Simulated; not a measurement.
# Simulated STM of Ta(100)-p(2x2)-C, bridge site

Wanted: filled- and empty-state images of Ta(100)-p(2x2)-C, bridge site.

Program: an electronic-structure code. Level of theory: plane-wave DFT, PBEsol, built-in PAW, in the first sound run; inputs show where later runs differ. Results are calculated unless marked as measured.

This is a report of a sequence of runs, with most program output left out.

## Step 1: Set-up

The cell holds 21 atoms: 20 Ta and 1 C. Its edges and angles: a = 6.620 Å, b = 6.620 Å, c = 25.505 Å, α = 90.0°, β = 90.0°, γ = 90.0°. Vacuum lies along c.

## Step 2: Relaxing the slab

The structure is relaxed first, because levels and dipoles at a surface follow the positions of the outer atoms.

The input, input.yaml:

```yaml
crystal:
  lattice:
    - [6.62, 0.0, 0.0]
    - [0.0, 6.62, 0.0]
    - [0.0, 0.0, 25.505375029]
  atoms:
    - { symbol: Ta, position: [0.0, 0.0, 0.3332630863] }
    - { symbol: Ta, position: [0.0, 0.5, 0.3332630863] }
    - { symbol: Ta, position: [0.5, 0.0, 0.3332630863] }
    - { symbol: Ta, position: [0.5, 0.5, 0.3332630863] }
    - { symbol: Ta, position: [0.25, 0.25, 0.3981513696] }
    - { symbol: Ta, position: [0.25, 0.75, 0.3981513696] }
    - { symbol: Ta, position: [0.75, 0.25, 0.3981513696] }
    - { symbol: Ta, position: [0.75, 0.75, 0.3981513696] }
    - { symbol: Ta, position: [0.0, 0.0, 0.4630396529] }
    - { symbol: Ta, position: [0.0, 0.5, 0.4630396529] }
    - { symbol: Ta, position: [0.5, 0.0, 0.4630396529] }
    - { symbol: Ta, position: [0.5, 0.5, 0.4630396529] }
    - { symbol: Ta, position: [0.25, 0.25, 0.5279279362] }
    - { symbol: Ta, position: [0.25, 0.75, 0.5279279362] }
    - { symbol: Ta, position: [0.75, 0.25, 0.5279279362] }
    - { symbol: Ta, position: [0.75, 0.75, 0.5279279362] }
    - { symbol: Ta, position: [0.0, 0.0, 0.5928162194] }
    - { symbol: Ta, position: [0.0, 0.5, 0.5928162194] }
    - { symbol: Ta, position: [0.5, 0.0, 0.5928162194] }
    - { symbol: Ta, position: [0.5, 0.5, 0.5928162194] }
    - { symbol: C, position: [0.25, 0.0, 0.6667369137] }
kpoints:
  mp_grid: { grid: [4, 4, 1] }
hamiltonian:
  xc: pbesol
scf:
  occupations: { method: fermi_dirac, width: 0.1 }
  convergence: { dr2_threshold: 1.0e-08 }
efield:
  axis: 3
  dipole_correction: true
  ramp_position: 0.97
  ramp_width: 0.06
relax:
  f_tol: 0.015
  max_steps: 90
  constraints: [{ sites: [0, 1, 2, 3, 4, 5, 6, 7] }]
output:
  write_potential: true
  write_density: true
  volumetric_format: npy
```

The run is started by

```bash
dft run input.yaml --threads 4 --pin off --max-ram 6144MiB --backend cpu --events-out ev --progress --plain --runs-dir out
```

Wall time 16 min (4 threads of Arm Neoverse V1, shared host); peak memory 3.6 GiB; 61 min of CPU time.

Relaxation path:

| step | energy less that of the first step (eV) | largest force component (eV/Å) |
| --- | --- | --- |
| 1 | 0.0000 | 4.7520 |
| 2 | -1.6665 | 4.6518 |
| 3 | -2.8695 | 2.4907 |
| 4 | -3.2419 | 0.6442 |
| 5 | -3.4131 | 0.2782 |
| 6 | -3.4487 | 0.3512 |
| 7 | -3.4745 | 0.1239 |
| 8 | -3.4935 | 0.5131 |
| 9 | -3.5569 | 0.9757 |
| 10 | -3.8722 | 1.5995 |
| 11 | -4.3091 | 0.9857 |
| 12 | -4.5425 | 0.4997 |
| 13 | -4.5321 | 0.6104 |
| 14 | -4.5836 | 0.1686 |
| 15 | -4.5846 | 0.2264 |
| 16 | -4.5857 | 0.1797 |
| 17 | -4.5918 | 0.0298 |
| 18 | -4.5921 | 0.0059 |

Relaxation step 13 was tried and not accepted.

The run keeps the 4 symmetry operations that it works with, so distortions that break them were not tested.

The atoms that moved most (Å):

| atom | dx | dy | dz | length |
| --- | --- | --- | --- | --- |
| C21 | 0.000 | 0.000 | -2.096 | 2.096 |
| Ta18 | -0.024 | 0.000 | -0.336 | 0.337 |
| Ta20 | 0.024 | 0.000 | -0.336 | 0.337 |
| Ta17 | -0.299 | 0.000 | 0.003 | 0.299 |
| Ta19 | 0.299 | 0.000 | 0.003 | 0.299 |
| Ta16 | 0.000 | -0.017 | -0.068 | 0.070 |
| Ta15 | 0.000 | 0.017 | -0.068 | 0.070 |
| Ta11 | 0.001 | 0.000 | -0.055 | 0.055 |

The relaxed structure:

```cif
data_structure
_symmetry_space_group_name_H-M 'P 1'
_symmetry_Int_Tables_number 1
_cell_length_a 6.6200
_cell_length_b 6.6200
_cell_length_c 25.5054
_cell_angle_alpha 90.000
_cell_angle_beta 90.000
_cell_angle_gamma 90.000
_cell_volume 1117.76
loop_
_atom_site_label
_atom_site_type_symbol
_atom_site_fract_x
_atom_site_fract_y
_atom_site_fract_z
_atom_site_occupancy
Ta1 Ta 0.00000 0.00000 0.33326 1
Ta2 Ta 0.00000 0.50000 0.33326 1
Ta3 Ta 0.50000 0.00000 0.33326 1
Ta4 Ta 0.50000 0.50000 0.33326 1
Ta5 Ta 0.25000 0.25000 0.39815 1
Ta6 Ta 0.25000 0.75000 0.39815 1
Ta7 Ta 0.75000 0.25000 0.39815 1
Ta8 Ta 0.75000 0.75000 0.39815 1
Ta9 Ta 0.99989 0.00000 0.46089 1
Ta10 Ta 0.00149 0.50000 0.46101 1
Ta11 Ta 0.50011 0.00000 0.46089 1
Ta12 Ta 0.49851 0.50000 0.46101 1
Ta13 Ta 0.25000 0.24467 0.52870 1
Ta14 Ta 0.25000 0.75533 0.52870 1
Ta15 Ta 0.75000 0.25263 0.52527 1
Ta16 Ta 0.75000 0.74737 0.52527 1
Ta17 Ta 0.95485 0.00000 0.59292 1
Ta18 Ta 0.99639 0.50000 0.57965 1
Ta19 Ta 0.54515 0.00000 0.59292 1
Ta20 Ta 0.50361 0.50000 0.57965 1
C21 C 0.25000 0.00000 0.58457 1
```

This step gave:

```yaml
energy_at_zero_smearing: -196360.3391 eV
work_function_upper_face: 3.955 eV
work_function_lower_face: 4.041 eV
dipole_along_the_normal: 0.02086 e·Å
step_between_the_vacuum_levels: -0.08612 eV
```

The relaxation took 18 steps and lowered the energy by 4.6 eV; the largest force on the free atoms ends at 0.0059 eV/Å.

The work function of the upper face is 3.96 eV.

## Step 3: Images and spectra

This step: plane-wave DFT, PBEsol, built-in PAW; Tersoff-Hamann images.

In the Tersoff-Hamann model the current follows the density of the states between the Fermi level and the bias, at the tip's place. That density is a faint tail, so the mesh is dense, empty bands are added and converged tightly, and narrow windows give the spectrum.

The input, input.yaml:

```yaml
crystal:
  lattice:
    - [6.62, 0.0, 0.0]
    - [0.0, 6.62, 0.0]
    - [0.0, 0.0, 25.505375029]
  atoms:
    - { symbol: Ta, position: [0.0, 0.0, 0.3332630863] }
    - { symbol: Ta, position: [0.0, 0.5, 0.3332630863] }
    - { symbol: Ta, position: [0.5, 0.0, 0.3332630863] }
    - { symbol: Ta, position: [0.5, 0.5, 0.3332630863] }
    - { symbol: Ta, position: [0.25, 0.25, 0.3981513696] }
    - { symbol: Ta, position: [0.25, 0.75, 0.3981513696] }
    - { symbol: Ta, position: [0.75, 0.25, 0.3981513696] }
    - { symbol: Ta, position: [0.75, 0.75, 0.3981513696] }
    - { symbol: Ta, position: [-0.0001138607, 0.0, 0.4608913038] }
    - { symbol: Ta, position: [0.0014921352, 0.5, 0.4610075803] }
    - { symbol: Ta, position: [0.5001138607, 0.0, 0.4608913038] }
    - { symbol: Ta, position: [0.4985078648, 0.5, 0.4610075803] }
    - { symbol: Ta, position: [0.25, 0.2446747011, 0.5286989962] }
    - { symbol: Ta, position: [0.25, 0.7553252989, 0.5286989962] }
    - { symbol: Ta, position: [0.75, 0.2526252362, 0.5252708656] }
    - { symbol: Ta, position: [0.75, 0.7473747638, 0.5252708656] }
    - { symbol: Ta, position: [-0.0451456141, 0.0, 0.5929199832] }
    - { symbol: Ta, position: [-0.003607296, 0.5, 0.5796544993] }
    - { symbol: Ta, position: [0.5451456141, 0.0, 0.5929199832] }
    - { symbol: Ta, position: [0.503607296, 0.5, 0.5796544993] }
    - { symbol: C, position: [0.25, 0.0, 0.5845676136] }
kpoints:
  mp_grid: { grid: [10, 10, 1] }
hamiltonian:
  xc: pbesol
scf:
  occupations: { method: fermi_dirac, width: 0.05 }
  convergence: { dr2_threshold: 1.0e-09 }
  n_extra_bands: 39
efield:
  axis: 3
  dipole_correction: true
  ramp_position: 0.97
  ramp_width: 0.06
output:
  band_densities:
    - { e_range: [-0.1, 0] }
    - { e_range: [-0.5, 0] }
    - { e_range: [-1.0, 0] }
    - { e_range: [0, 0.1] }
    - { e_range: [0, 0.5] }
    - { e_range: [0, 1.0] }
    - { e_range: [-2.0, -1.8] }
    - { e_range: [-1.8, -1.6] }
    - { e_range: [-1.6, -1.4] }
    - { e_range: [-1.4, -1.2] }
    - { e_range: [-1.2, -1.0] }
    - { e_range: [-1.0, -0.8] }
    - { e_range: [-0.8, -0.6] }
    - { e_range: [-0.6, -0.4] }
    - { e_range: [-0.4, -0.2] }
    - { e_range: [-0.2, 0.0] }
    - { e_range: [0.0, 0.2] }
    - { e_range: [0.2, 0.4] }
    - { e_range: [0.4, 0.6] }
    - { e_range: [0.6, 0.8] }
    - { e_range: [0.8, 1.0] }
    - { e_range: [1.0, 1.2] }
    - { e_range: [1.2, 1.4] }
    - { e_range: [1.4, 1.6] }
    - { e_range: [1.6, 1.8] }
    - { e_range: [1.8, 2.0] }
  band_residual_tolerance: 0.0001
  dos: { projected: true, e_range: [-5, 4] }
  write_potential: true
  write_density: true
  volumetric_format: npy
```

Wall time 6.6 min (4 threads); peak memory 4.9 GiB; 26 min of CPU time.

Numbers from this step:

```yaml
energy_at_zero_smearing: -196360.3678 eV
work_function_upper_face: 3.972 eV
work_function_lower_face: 4.077 eV
dipole_along_the_normal: 0.02551 e·Å
decay_constant_at_minus_0p1_v: 1.004 Å⁻¹
decay_constant_at_minus_0p5_v: 1.017 Å⁻¹
decay_constant_at_minus_1_v: 1.038 Å⁻¹
decay_constant_at_plus_0p1_v: 1.011 Å⁻¹
decay_constant_at_plus_0p5_v: 1.003 Å⁻¹
decay_constant_at_plus_1_v: 0.9873 Å⁻¹
step_between_the_vacuum_levels: -0.1053 eV
```

Tip height over the top atom over a1 and a2. Constant current at the density 1.350e-05 e/Å^3, sample bias +0.1 V.

Ten even steps from '_' (3.74 Å) to '@' (4.17 Å):
```
++==::..________..::--++**##%%@@@@@@@@@@%%##**
++==--..________..::==++**##%%@@@@@@@@@@%%##**
++==--::..____..::--==++**##%%@@@@@@@@%%%%##**
**==--::::......::--==++**##%%%%@@@@@@%%%%##**
**++==--::::::::--====++**##%%%%%%%%%%%%####**
**++==----::::----==++****######%%%%%%######**
**++++==--------====++****################****
**++++============++++********##########******
**++++++==========++++************************
**++++++========++++++************************
**++++++++======++++++************************
**++++++++======++++++************************
**++++++========++++++************************
**++++++========++++++************************
**++++============++++************************
**++++====----====++++******##############****
**++====--------====++****##################**
**++==----::::::--==++****####%%%%%%%%%%####**
**++==--::....::::--==++**##%%%%%%%%%%%%%%##**
++==--::........::--==++**##%%%%@@@@@@%%%%##**
++==--::..______..::==++**##%%@@@@@@@@@@%%##**
++==::..________..::--++**##%%@@@@@@@@@@%%##**
++==::..________..::--++**##%%@@@@@@@@@@%%##**
```
Columns: a1 from 0 to 0.978; rows upwards: a2 from 0 to 0.978.

Tip height over the top atom over a1 and a2. Constant current at the density 2.387e-03 e/Å^3, sample bias +0.5 V.

Ten even steps from '_' (1.63 Å) to '@' (3.09 Å):
```
##**==--::......--==++##%%%%@@@@@@@@@@@@@@%%##
##**==--::......::==++**##%%@@@@@@@@@@@@@@%%##
**++==--..____..::==++**##%%%%@@@@@@@@@@%%%%##
**++==--..____..::==++**####%%%%%%%%%%%%%%##**
++++==::..____..::--==++**################****
++==--::..____..::--==++++********##********++
++==--::::......::--====++++++++++++++++++++++
====----::::..::::--==========================
====----::::::::----==========================
====------::::::----========------------======
====------::::--------======--------------====
====------::::--------====----------------====
====------::::------========--------------====
====----::::::::----==========--------========
====----::::::::----==========================
====----::....::::--====++++++++++++++++++++==
++==--::........::--==++++++**************++++
++====::..____..::--==++****############******
**++==::..____..::--++****####%%%%%%%%%%####**
**++==--..____..::==++**##%%%%%%@@@@@@%%%%####
##++==--....__..::==++**##%%%%@@@@@@@@@@%%%%##
##**==--::......--==++##%%%%@@@@@@@@@@@@@@%%##
##**==--::....::--==++##%%%%@@@@@@@@@@@@@@%%##
```
Columns: a1 from 0 to 0.978; rows upwards: a2 from 0 to 0.978.

Tip height over the top atom over a1 and a2. Constant current at the density 1.600e-03 e/Å^3, sample bias -0.5 V.

Ten even steps from '_' (1.83 Å) to '@' (3.01 Å):
```
##**++==--::::--==++**##%%%%@@@@@@@@@@@@@@%%%%
##**++==--::::::--++**##%%%%@@@@@@@@@@@@@@%%##
##**==--::....::--==++**##%%%%@@@@@@@@%%%%%%##
**++==::..____..::--++****##%%%%%%%%%%%%####**
++==--::..______::--==++****##############**++
====--::..______..::--==++++**************++++
==----::........::::--======++++++++++++++====
==----::::::::::::----========================
==--------::::::------======--------------====
====----------------======------------------==
======------------========------------------==
======------------========------------------==
======--------------======------------------==
==--------------------====------------------==
==------::::::::--------======================
==----::::......::----========================
==----::..____..::::--====++++++++++++++++++==
++==--::..______..--==++++******######******++
++++--::..____..::--==++**######%%%%%%######**
**++==--::......--==++**####%%%%%%%%%%%%%%####
##**++--::::::::--==**####%%%%@@@@@@@@@@%%%%##
##**++==--::::--==++**##%%%%@@@@@@@@@@@@@@%%%%
##**++==----::--==++**##%%%%@@@@@@@@@@@@@@%%%%
```
Columns: a1 from 0 to 0.978; rows upwards: a2 from 0 to 0.978.

Tip height over the top atom over a1 and a2. Constant current at the density 2.373e-03 e/Å^3, sample bias -1 V.

Ten even steps from '_' (1.80 Å) to '@' (3.00 Å):
```
##**++==--::::--==++**##%%%%@@@@@@@@@@@@@@%%%%
##**++==--::::::--++**##%%%%@@@@@@@@@@@@@@%%##
##**==--::....::--==++**##%%%%@@@@@@@@@@%%%%##
**++==::..____..::--++**####%%%%%%%%%%%%%%##**
++==--::..______..--==++****##############****
++==--::..______..::--==++****************++++
==----::....__..::::--====++++++******++++++==
==----::::....::::----======++++++++++++++====
==------::::::::::----========================
====------::::::----==========================
====--------::------==========================
======--------------==========================
====------::::------==========================
====----::::::::----==========================
==----::::::::::::----========++++++++++======
==----::........::::--====++++++++++++++++++==
==----::..____....::--==++++************++++++
++==--::________..--==++++****##########****++
**++--::..______::--==++**####%%%%%%%%######**
**++==--........::==++**##%%%%%%%%%%%%%%%%####
##**++--::::..::--==**####%%@@@@@@@@@@@@%%%%##
##**++==--::::----++**##%%%%@@@@@@@@@@@@@@%%%%
##**++==--::::--==++**##%%@@@@@@@@@@@@@@@@%%%%
```
Columns: a1 from 0 to 0.978; rows upwards: a2 from 0 to 0.978.

Density over a1 and a2. Constant height 4 Å over the top atom, sample bias +0.1 V.

Ten even steps from '0' (0.83 × 1e-5 e/Å³) to '9' (1.97 × 1e-5 e/Å³):
```
42100000012356799998764
42110000012356789998764
43210000112456789988764
43211001123456778887765
43221111223456677777655
44322112233455667766655
44332222234455566666555
44332222334455555555555
44433333334445555555554
44433333344444444444444
44433333344444444444444
44433333344444444444444
44433333344444444444444
44433333334445555555554
44333223334455555555554
44332222334455556655555
44322222233455666666655
43321111223456677777655
43211111123456778887665
43211000123456788888765
43210000112356789998764
42100000012356789998764
42100000012356799998764
```
Columns: a1 from 0 to 0.978; rows upwards: a2 from 0 to 0.978.

Local density of states 4 A over the top atom against energy, zero at the Fermi level; values in e/(Å³ eV):

| energy (eV) | mean over the cell | over C (atom 21) | over Ta (atom 17) |
| --- | --- | --- | --- |
| -1.90 | 9.3e-6 | 1.2e-5 | 1.6e-5 |
| -1.70 | 1.7e-5 | 1.1e-5 | 2.8e-5 |
| -1.50 | 1.1e-5 | 7.1e-6 | 1.7e-5 |
| -1.30 | 1.2e-5 | 1.1e-5 | 1.7e-5 |
| -1.10 | 2.1e-5 | 1.4e-5 | 2.4e-5 |
| -0.90 | 3.1e-5 | 2.0e-5 | 4.1e-5 |
| -0.70 | 6.5e-5 | 3.0e-5 | 8.2e-5 |
| -0.50 | 1.2e-4 | 6.7e-5 | 1.6e-4 |
| -0.30 | 2.0e-4 | 1.6e-4 | 2.9e-4 |
| -0.10 | 1.6e-4 | 1.1e-4 | 1.9e-4 |
| -0.05 | 1.9e-4 | 1.4e-4 | 2.4e-4 |
| 0.05 | 1.3e-4 | 8.3e-5 | 1.3e-4 |
| 0.10 | 1.6e-4 | 8.0e-5 | 1.9e-4 |
| 0.30 | 3.5e-4 | 1.8e-4 | 5.2e-4 |
| 0.50 | 2.3e-4 | 2.0e-4 | 2.9e-4 |
| 0.70 | 1.8e-4 | 1.9e-4 | 2.2e-4 |
| 0.90 | 1.2e-4 | 1.3e-4 | 1.6e-4 |
| 1.10 | 1.1e-4 | 7.5e-5 | 1.3e-4 |
| 1.30 | 1.5e-4 | 1.4e-4 | 1.2e-4 |
| 1.50 | 2.9e-4 | 2.1e-4 | 1.8e-4 |
| 1.70 | 4.8e-4 | 4.7e-4 | 6.0e-4 |
| 1.90 | 5.0e-4 | 3.9e-4 | 7.5e-4 |

(Continued in part 2 of 2.)

[Logs are printed without paths, hosts, clocks, repeated set-up lines and the standing remarks that a program may print on its own settings, such as how far it seeks lower states.]

[Hosts, paths, dates, database ids (printed as entryN), source tags and the programs' standing remarks are cut or masked in the printed files.]
